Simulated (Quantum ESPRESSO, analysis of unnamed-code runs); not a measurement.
# Vibrations at Mg_Al-H in AlN (P6_3mc) from displaced atoms (Quantum ESPRESSO)

Aim: the highest vibrational modes at Mg_Al-H in AlN (P6_3mc), charge 0, from forces under small displacements. Model: a cell of 96 host atoms with 1 Mg put on a site of the host and 1 H added.

Main program and level: Quantum ESPRESSO 7.5; Quantum ESPRESSO plane-wave DFT, LDA, GBRV 1.5 LDA potentials; relaxation and finite-displacement force constants of a defect supercell.

## Step 1: Set-up

The cell holds 97 atoms: 47 Al, 48 N, 1 Mg and 1 H. Its edges and angles: a = 10.713 Å, b = 10.713 Å, c = 9.905 Å, α = 90.0°, β = 90.0°, γ = 120.0°. It derives from AlN. Nearest the centre at fractional (0.500, 0.667, 0.440): N82 at 0.03 Å, H97 at 1.04 Å, Mg77 at 1.87 Å, Al76 at 1.87 Å, Al30 at 1.87 Å, Al73 at 1.89 Å, N79 at 3.01 Å, N84 at 3.04 Å.

The host's cell was relaxed beforehand at this level; the supercell's shortest repeat is 9.9 Å, and it is sampled at the zone centre.

## Step 2: Relaxation

Harmonic modes want a structure without forces; the start is slightly displaced and has no symmetry.

Contents of pw.in:

```
&CONTROL
  calculation = 'relax'
  prefix = 'pwscf'
  outdir = './tmp'
  pseudo_dir = './pseudo'
  tprnfor = .true.
  disk_io = 'low'
  nstep = 90
  forc_conv_thr = 0.00047
  etot_conv_thr = 0.0001
/
&SYSTEM
  ibrav = 0
  nat = 97
  ntyp = 4
  ecutwfc = 45
  ecutrho = 360
  nbnd = 204
  occupations = 'smearing'
  smearing = 'fd'
  degauss = 0.00073499
  nosym = .true.
/
&ELECTRONS
  conv_thr = 1d-07
  electron_maxstep = 100
  mixing_beta = 0.5
/
&IONS
  ion_dynamics = 'bfgs'
/
ATOMIC_SPECIES
Al    26.9815 al_lda_v1.uspp.F.UPF
N     14.0070 n_lda_v1.2.uspp.F.UPF
Mg    24.3050 mg_lda_v1.4.uspp.F.UPF
H      1.0080 h_lda_v1.4.uspp.F.UPF
CELL_PARAMETERS angstrom
   9.2778837967    5.3565885937    0.0000000000
  -9.2778837967    5.3565885937    0.0000000000
   0.0000000000    0.0000000000    9.9051651020
ATOMIC_POSITIONS angstrom
Al    -1.5462954984    0.8972459398    2.4726769987
Al     1.5329551037    0.8859446949    2.4619143682
Al     0.0009021698    3.5911622822    2.4694059687
[... 8 atom lines left out ...]
N     -0.0121325428    3.5869725329    4.3555253828
[... 13 atom lines left out ...]
Al    -3.0822868586    3.5661508522    2.4712604281
Al    -4.6426948136    6.2722062914    2.4703686924
[... 1 atom line left out ...]
Al    -4.6419011776    4.4471128299    4.9528915578
Al    -1.5529676996    4.4813157537    4.9628607074
[... 1 atom line left out ...]
N     -4.6231600188    4.4637428436    1.9000980054
N     -1.5656773800    4.4690240377    1.8660242083
[... 1 atom line left out ...]
N     -3.0901671252    3.6047304029    4.3551625552
N     -4.6483010364    6.2524344096    4.3750336023
[... 7 atom lines left out ...]
N     -4.6275908366    4.4511413815    6.8556146873
N     -1.5443497132    4.4407713129    6.8626670523
[... 4 atom lines left out ...]
Al     6.1829445661    3.5855478778    2.4769889355
[... 1 atom line left out ...]
Al     1.5464333371    4.4581948344    4.9485655541
[... 1 atom line left out ...]
Al     7.7215013172    4.4480124302    4.9581242748
[... 2 atom lines left out ...]
N      7.7312181567    4.4648954647    1.8800625980
[... 1 atom line left out ...]
N      6.1686319678    3.5528175121    4.3876713808
[... 2 atom lines left out ...]
Al     6.1807278656    3.5687873988    7.4297049409
[... 4 atom lines left out ...]
N      1.5394796859    4.4865484318    6.8252309252
[... 5 atom lines left out ...]
Al    -1.5500009967    6.2499313719    2.4638813324
Al     1.5236115652    6.2468535276    2.4622134361
Al    -0.0246522041    8.9352328633    2.4758680871
Al    -3.0865300197    7.1272787097    4.9431934980
Mg    -0.0149856612    7.1288185059    4.9559954986
[... 1 atom line left out ...]
N     -3.0622505329    7.1212262982    1.9046658057
N     -0.0013423352    7.1419076879    1.8695993127
[... 1 atom line left out ...]
N     -1.5450981351    6.2449926002    4.3849569491
N      1.5459918928    6.2163471153    4.3572573147
N     -0.0295319333    8.8788760710    4.3596866727
Al    -1.5263105529    6.2500601490    7.4117834319
Al     1.5322034833    6.2663125488    7.4317360169
Al     0.0007200044    8.9268457204    7.4299476215
[... 3 atom lines left out ...]
N     -3.0927383220    7.1222484506    6.8697593957
N      0.0219060857    7.1351643774    6.8555056386
[... 4 atom lines left out ...]
H     -2.3966693996    5.7573604227    4.0078355928
K_POINTS gamma
```

The run is started by

```sh
$ OMP_NUM_THREADS=1 mpirun -n 4 pw.x -in pw.in > pw.out
```

The log of the run:

```text
[shortened: banners, details of potentials and solvers, and blank lines are left out]
     gamma-point specific algorithms are used
     one sub-group per band group will be used
     scalapack distributed-memory algorithm (size of sub-group:  2*  2 procs)
     bravais-lattice index     =            0
     lattice parameter (alat)  =      20.2450  a.u.
     unit-cell volume          =    6643.9375 (a.u.)^3
     number of atoms/cell      =           97
     number of atomic types    =            4
     number of electrons       =       392.00
     number of Kohn-Sham states=          204
     kinetic-energy cutoff     =      45.0000  Ry
     charge density cutoff     =     360.0000  Ry
     scf convergence threshold =      1.0E-07
     mixing beta               =       0.5000
     number of iterations used =            8  plain     mixing
     energy convergence thresh.=      1.0E-04
     force convergence thresh. =      4.7E-04
     Exchange-correlation=  SLA  PZ   NOGX NOGC
                           (   1   1   0   0   0   0   0)
     nstep                     =           90
     crystal axes: (cart. coord. in units of alat)
               a(1) = (   0.866025   0.500000   0.000000 )
               a(2) = (  -0.866025   0.500000   0.000000 )
               a(3) = (   0.000000   0.000000   0.924578 )
     PseudoPot. # 1 for Al read from file:
     al_lda_v1.uspp.F.UPF
     Pseudo is Ultrasoft + core correction, Zval =  3.0
[...]
PseudoPot. # 2 for N  read from file:
     n_lda_v1.2.uspp.F.UPF
     Pseudo is Ultrasoft + core correction, Zval =  5.0
     PseudoPot. # 3 for Mg read from file:
     mg_lda_v1.4.uspp.F.UPF
     Pseudo is Ultrasoft, Zval = 10.0
[...]
PseudoPot. # 4 for H  read from file:
     h_lda_v1.4.uspp.F.UPF
     Pseudo is Ultrasoft, Zval =  1.0
     atomic species   valence    mass     pseudopotential
     Al                3.00    26.98150     Al( 1.00)
     N                 5.00    14.00700     N ( 1.00)
     Mg               10.00    24.30500     Mg( 1.00)
     H                 1.00     1.00800     H ( 1.00)
     No symmetry found
     site n.     atom                  positions (alat units)
         1        Al     tau(   1) = (  -0.1443358   0.0837516   0.2308071  )
         2        Al     tau(   2) = (   0.1430906   0.0826967   0.2298024  )
         3        Al     tau(   3) = (   0.0000842   0.3352098   0.2305017  )
         4        Al     tau(   4) = (  -0.2895439   0.1673525   0.4628335  )
[...]
number of k points=     1  Fermi-Dirac smearing, width (Ry)=  0.0007
                       cart. coord. in units 2pi/alat
        k(    1) = (   0.0000000   0.0000000   0.0000000), wk =   2.0000000
     Dense  grid:   383151 G-vectors     FFT dimensions: ( 125, 125, 120)
     Smooth grid:   135484 G-vectors     FFT dimensions: (  90,  90,  80)
     starting charge     391.5964, renormalised to     392.0000
     Self-consistent Calculation
     iteration #  1     ecut=    45.00 Ry     beta= 0.50
     total energy              =   -1407.23598775 Ry
     estimated scf accuracy    <      29.77504244 Ry
     iteration #  2     ecut=    45.00 Ry     beta= 0.50
     total energy              =   -1416.06728412 Ry
     estimated scf accuracy    <       3.18667922 Ry
     iteration #  3     ecut=    45.00 Ry     beta= 0.50
     total energy              =   -1416.22506465 Ry
     estimated scf accuracy    <       0.31663733 Ry
[...]
c_bands:  1 eigenvalues not converged
[...]
[... 101 further cycles ...]
[...]
estimated scf accuracy    <       0.00000009 Ry
     iteration #  4     ecut=    45.00 Ry     beta= 0.50
     total energy              =   -1416.48421981 Ry
     estimated scf accuracy    <          8.1E-09 Ry
     iteration #  5     ecut=    45.00 Ry     beta= 0.50
     total energy              =   -1416.48421981 Ry
     estimated scf accuracy    <          1.5E-09 Ry
     iteration #  6     ecut=    45.00 Ry     beta= 0.50
     End of self-consistent calculation
          k = 0.0000 0.0000 0.0000 ( 16976 PWs)   bands (ev):
   -64.7432 -32.2394 -32.1901 -32.1825  -8.8145  -8.0094  -7.2306  -7.1977
    -7.1970  -7.1333  -7.1282  -7.0547  -6.9884  -6.8428  -6.4305  -6.4143
    -6.4082  -6.3722  -6.3718  -6.3476  -6.3439  -6.2988  -6.2659  -6.2543
    -6.2045  -6.0993  -6.0301  -5.9681  -5.8979  -5.7593  -5.6667  -5.6415
[...]
the Fermi energy is     7.5909 ev
!    total energy              =   -1416.48421981 Ry
     estimated scf accuracy    <          7.7E-11 Ry
     smearing contrib. (-TS)   =       0.00000000 Ry
     internal energy E=F+TS    =   -1416.48421981 Ry
     The total energy is F=E-TS. E is the sum of the following terms:
     one-electron contribution =    -165.92252776 Ry
     hartree contribution      =     327.99936676 Ry
     xc contribution           =    -483.97172044 Ry
     ewald contribution        =   -1094.58933837 Ry
     convergence has been achieved in   6 iterations
     Forces acting on atoms (cartesian axes, Ry/au):
     atom    1 type  1   force =     0.00009002    0.00003435    0.00011471
     atom    2 type  1   force =    -0.00008427    0.00001588   -0.00003947
     atom    3 type  1   force =    -0.00001351   -0.00007912   -0.00015594
     atom    4 type  1   force =    -0.00007466    0.00006809   -0.00022617
[...]
Total force =     0.001752     Total SCF correction =     0.000020
     Energy error            =      6.9E-06 Ry
     Gradient error          =      5.4E-04 Ry/Bohr
     number of scf cycles    =  17
     number of bfgs steps    =  16
     energy             old  =   -1416.4842129227 Ry
     energy             new  =   -1416.4842198114 Ry
     CASE: energy            _new < energy            _old
     new trust radius        =       0.0022475332 bohr
     new conv_thr            =       0.0000000010 Ry
ATOMIC_POSITIONS (angstrom)
Al              -1.5452051918        0.8936129100        2.4791662119
Al               1.5490498897        0.8905822141        2.4776624291
Al               0.0103136509        3.5676056706        2.4737888034
Al              -3.0989906575        1.7864700280        4.9570237431
[...]
Self-consistent Calculation
     iteration #  1     ecut=    45.00 Ry     beta= 0.50
     total energy              =   -1416.48422286 Ry
     estimated scf accuracy    <       0.00000270 Ry
     iteration #  2     ecut=    45.00 Ry     beta= 0.50
     total energy              =   -1416.48422322 Ry
     estimated scf accuracy    <       0.00000029 Ry
     iteration #  3     ecut=    45.00 Ry     beta= 0.50
     total energy              =   -1416.48422327 Ry
     estimated scf accuracy    <       0.00000005 Ry
     iteration #  4     ecut=    45.00 Ry     beta= 0.50
     total energy              =   -1416.48422333 Ry
     estimated scf accuracy    <          4.8E-09 Ry
     iteration #  5     ecut=    45.00 Ry     beta= 0.50
     End of self-consistent calculation
          k = 0.0000 0.0000 0.0000 ( 16976 PWs)   bands (ev):
   -64.7430 -32.2392 -32.1898 -32.1822  -8.8152  -8.0095  -7.2304  -7.1977
    -7.1967  -7.1334  -7.1282  -7.0548  -6.9883  -6.8429  -6.4305  -6.4143
    -6.4082  -6.3722  -6.3721  -6.3475  -6.3440  -6.2988  -6.2660  -6.2543
    -6.2044  -6.0989  -6.0302  -5.9681  -5.8978  -5.7596  -5.6668  -5.6416
[...]
the Fermi energy is     7.5910 ev
!    total energy              =   -1416.48422333 Ry
     estimated scf accuracy    <          9.0E-10 Ry
     smearing contrib. (-TS)   =       0.00000000 Ry
     internal energy E=F+TS    =   -1416.48422333 Ry
     The total energy is F=E-TS. E is the sum of the following terms:
     one-electron contribution =    -165.92351599 Ry
     hartree contribution      =     327.99997794 Ry
     xc contribution           =    -483.97184776 Ry
     ewald contribution        =   -1094.58883752 Ry
     convergence has been achieved in   5 iterations
     Forces acting on atoms (cartesian axes, Ry/au):
     atom    1 type  1   force =     0.00003682    0.00003435    0.00013893
     atom    2 type  1   force =    -0.00008571   -0.00003247   -0.00004882
     atom    3 type  1   force =    -0.00000991   -0.00003806   -0.00004297
     atom    4 type  1   force =    -0.00002684    0.00000366   -0.00017750
[...]
Total force =     0.001265     Total SCF correction =     0.000043
     Energy error            =      3.5E-06 Ry
     Gradient error          =      3.5E-04 Ry/Bohr
     bfgs converged in  18 scf cycles and  17 bfgs steps
     (criteria: energy <  1.0E-04 Ry, force <  4.7E-04 Ry/Bohr)
     End of BFGS Geometry Optimization
     Final energy             =   -1416.4842233297 Ry
Begin final coordinates
ATOMIC_POSITIONS (angstrom)
Al              -1.5452051918        0.8936129100        2.4791662119
Al               1.5490498897        0.8905822141        2.4776624291
Al               0.0103136509        3.5676056706        2.4737888034
Al              -3.0989906575        1.7864700280        4.9570237431
[...]
End final coordinates
   JOB DONE.
```

Elapsed: 11 min, on 4 MPI ranks of Arm Neoverse V1, shared host; peak memory 1.9 GiB.

Step by step:

```tsv
step	energy less that of the first step (eV)
0	0.0000
1	-1.5746
2	-1.9722
3	-2.1390
4	-2.2377
5	-2.2839
6	-2.3022
7	-2.3139
8	-2.3203
9	-2.3242
10	-2.3265
11	-2.3280
12	-2.3288
13	-2.3292
14	-2.3294
15	-2.3295
16	-2.3296
17	-2.3296
```

The atoms that moved most (Å):

```tsv
atom	dx	dy	dz	length
H97	-0.241	-0.140	-0.044	0.282
N82	-0.220	-0.122	-0.115	0.277
N84	0.013	0.154	-0.034	0.158
Al76	-0.079	0.099	0.072	0.146
Al30	0.043	-0.123	0.053	0.141
Al73	0.023	0.011	-0.130	0.132
N92	-0.046	-0.006	0.087	0.099
N83	0.083	-0.034	-0.032	0.095
```

From the first step to the last the energy fell by 2.330 eV, and the largest move was 0.28 Å (H97).

## Step 3: Displaced atoms

Forces at +u and −u give one row of force constants by a central difference; the threshold is tighter, since small differences of forces are read.

4 atoms, the light atom and those nearest to it (Al30, Al76, N82 and H97) are moved by ±0.015 Å along x, y and z, one at a time: 24 runs. The first:

Contents of pw.in:

```
&CONTROL
  calculation = 'scf'
  prefix = 'pwscf'
  outdir = './tmp'
  pseudo_dir = './pseudo'
  tprnfor = .true.
  disk_io = 'low'
/
&SYSTEM
  ibrav = 0
  nat = 97
  ntyp = 4
  ecutwfc = 45
  ecutrho = 360
  nbnd = 204
  occupations = 'smearing'
  smearing = 'fd'
  degauss = 0.00073499
  nosym = .true.
/
&ELECTRONS
  conv_thr = 2d-09
  electron_maxstep = 100
  mixing_beta = 0.5
  startingpot = 'file'
  startingwfc = 'file'
/
ATOMIC_SPECIES
Al    26.9815 al_lda_v1.uspp.F.UPF
N     14.0070 n_lda_v1.2.uspp.F.UPF
Mg    24.3050 mg_lda_v1.4.uspp.F.UPF
H      1.0080 h_lda_v1.4.uspp.F.UPF
CELL_PARAMETERS angstrom
   9.2778837967    5.3565885937    0.0000000000
  -9.2778837967    5.3565885937    0.0000000000
   0.0000000000    0.0000000000    9.9051651020
ATOMIC_POSITIONS angstrom
Al    -1.5452051918    0.8936129100    2.4791662119
Al     1.5490498897    0.8905822141    2.4776624291
[... 27 atom lines left out ...]
Al    -1.4947624349    4.3584241087    5.0160060156
[... 42 atom lines left out ...]
Al    -1.5266191944    6.2611775949    2.3343208885
[... 2 atom lines left out ...]
Al    -3.1658926722    7.2263243304    5.0156481073
Mg    -0.0197850540    7.1307723133    4.9178798308
[... 4 atom lines left out ...]
N     -1.7651197354    6.1230892982    4.2698851071
[... 14 atom lines left out ...]
H     -2.6380722343    5.6178547418    3.9636879712
K_POINTS gamma
```

The log of the run:

```text
[shortened: banners, details of potentials and solvers, and blank lines are left out]
[banner, memory and clock lines left out]
     gamma-point specific algorithms are used
     one sub-group per band group will be used
     bravais-lattice index     =            0
     lattice parameter (alat)  =      20.2450  a.u.
     unit-cell volume          =    6643.9375 (a.u.)^3
     number of atoms/cell      =           97
     number of atomic types    =            4
     number of electrons       =       392.00
     number of Kohn-Sham states=          204
     kinetic-energy cutoff     =      45.0000  Ry
     charge density cutoff     =     360.0000  Ry
     scf convergence threshold =      2.0E-09
     mixing beta               =       0.5000
     number of iterations used =            8  plain     mixing
     Exchange-correlation=  SLA  PZ   NOGX NOGC
                           (   1   1   0   0   0   0   0)
     crystal axes: (cart. coord. in units of alat)
[...]
The initial density is read from file :
     ./tmp/pwscf.save/charge-density
     Self-consistent Calculation
     iteration #  1     ecut=    45.00 Ry     beta= 0.50
     total energy              =   -1416.48369615 Ry
     estimated scf accuracy    <       0.00093087 Ry
     iteration #  2     ecut=    45.00 Ry     beta= 0.50
[...]
total energy              =   -1416.48401564 Ry
     estimated scf accuracy    <          3.2E-09 Ry
     iteration #  9     ecut=    45.00 Ry     beta= 0.50
[...]
k = 0.0000 0.0000 0.0000 ( 16976 PWs)   bands (ev):
   -64.7449 -32.2411 -32.1917 -32.1843  -8.8011  -8.0084  -7.2299  -7.1995
[...]
the Fermi energy is     7.5897 ev
!    total energy              =   -1416.48401564 Ry
     estimated scf accuracy    <          6.4E-10 Ry
[...]
convergence has been achieved in   9 iterations
     Forces acting on atoms (cartesian axes, Ry/au):
     atom    1 type  1   force =    -0.00019522    0.00002583    0.00013525
[...]
Total force =     0.017115     Total SCF correction =     0.000040
```

Wall time 50 s (4 MPI ranks); peak memory 1.9 GiB; 3.3 min of CPU time.

Force on H97 when it is itself moved (eV/Å):

```tsv
move	Fx	Fy	Fz
−x	0.3383	0.1672	0.1201
+x	-0.3715	-0.1871	-0.1149
−y	0.1691	0.1514	0.0746
+y	-0.1845	-0.1510	-0.0609
−z	0.1139	0.0680	0.1066
+z	-0.1205	-0.0675	-0.0846
```

The 24 runs took 18 min together.

## Step 4: The modes

The force constants among the moved atoms are symmetrised, corrected on the diagonal by the sum over all atoms, weighted by the masses and diagonalised.

Frequencies (cm⁻¹): 325, 417, 436, 440, 484, 492, 520, 592, 635, 967, 970, 3104.

The highest, neighbours within 1.3 cm⁻¹ together:

```tsv
mode (cm⁻¹)	modes	mostly on	share
3104	1	H97	0.94
970	1	H97	0.93
967	1	H97	0.95
635	1	N82	0.81
592	1	N82	0.73
520	1	N82 and 2 Al	0.95
492	1	2 Al atoms	0.82
484	1	2 Al atoms	0.98
```

With one mass changed (modes that lie mostly on that atom and can be followed):

```tsv
atom	new mass (u)	mode (cm⁻¹)	with the new mass (cm⁻¹)	old over new
H97	2.014	3104	2266	1.370
H97	2.014	970	718	1.352
H97	2.014	967	706	1.369
```

## Step 5: Results

| Property | Result |
| --- | --- |
| atoms displaced | 4 |
| highest modes | 3104, 970, 967, 635 cm⁻¹ |
| highest mode lies on | H97, share 0.94 |

**Reading.** The highest mode lies at 3104 cm⁻¹, with a share of 0.94 on H97. In the relaxed cell the nearest neighbours of H97 are N82 at 1.05 Å, Al30 at 1.99 Å and Al76 at 1.99 Å. A mass of 2.01 u on H97 moves the 3104 cm⁻¹ mode to 2266 cm⁻¹, a ratio of 1.370 against 1.414 for the atom alone on a fixed wall. The host's spectrum isn't part of this session; modes inside it are discrete here only because the other atoms are held. The runs told in this session's steps took 29 min of wall time together, on 4 MPI ranks. Limits: harmonic modes at zero temperature, one cell at the zone centre, and LDA's own bond lengths, which move frequencies by a few per cent; hydrogen in a bridge or a short hydrogen bond is strongly anharmonic, and modes on the outer displaced atoms depend on the cut.

[Logs are printed without paths, hosts, clocks, repeated set-up lines and the standing remarks that a program may print on its own settings, such as how far it seeks lower states.]

[Hosts, paths, dates, database ids (printed as entryN), source tags and the programs' standing remarks are cut or masked in the printed files.]
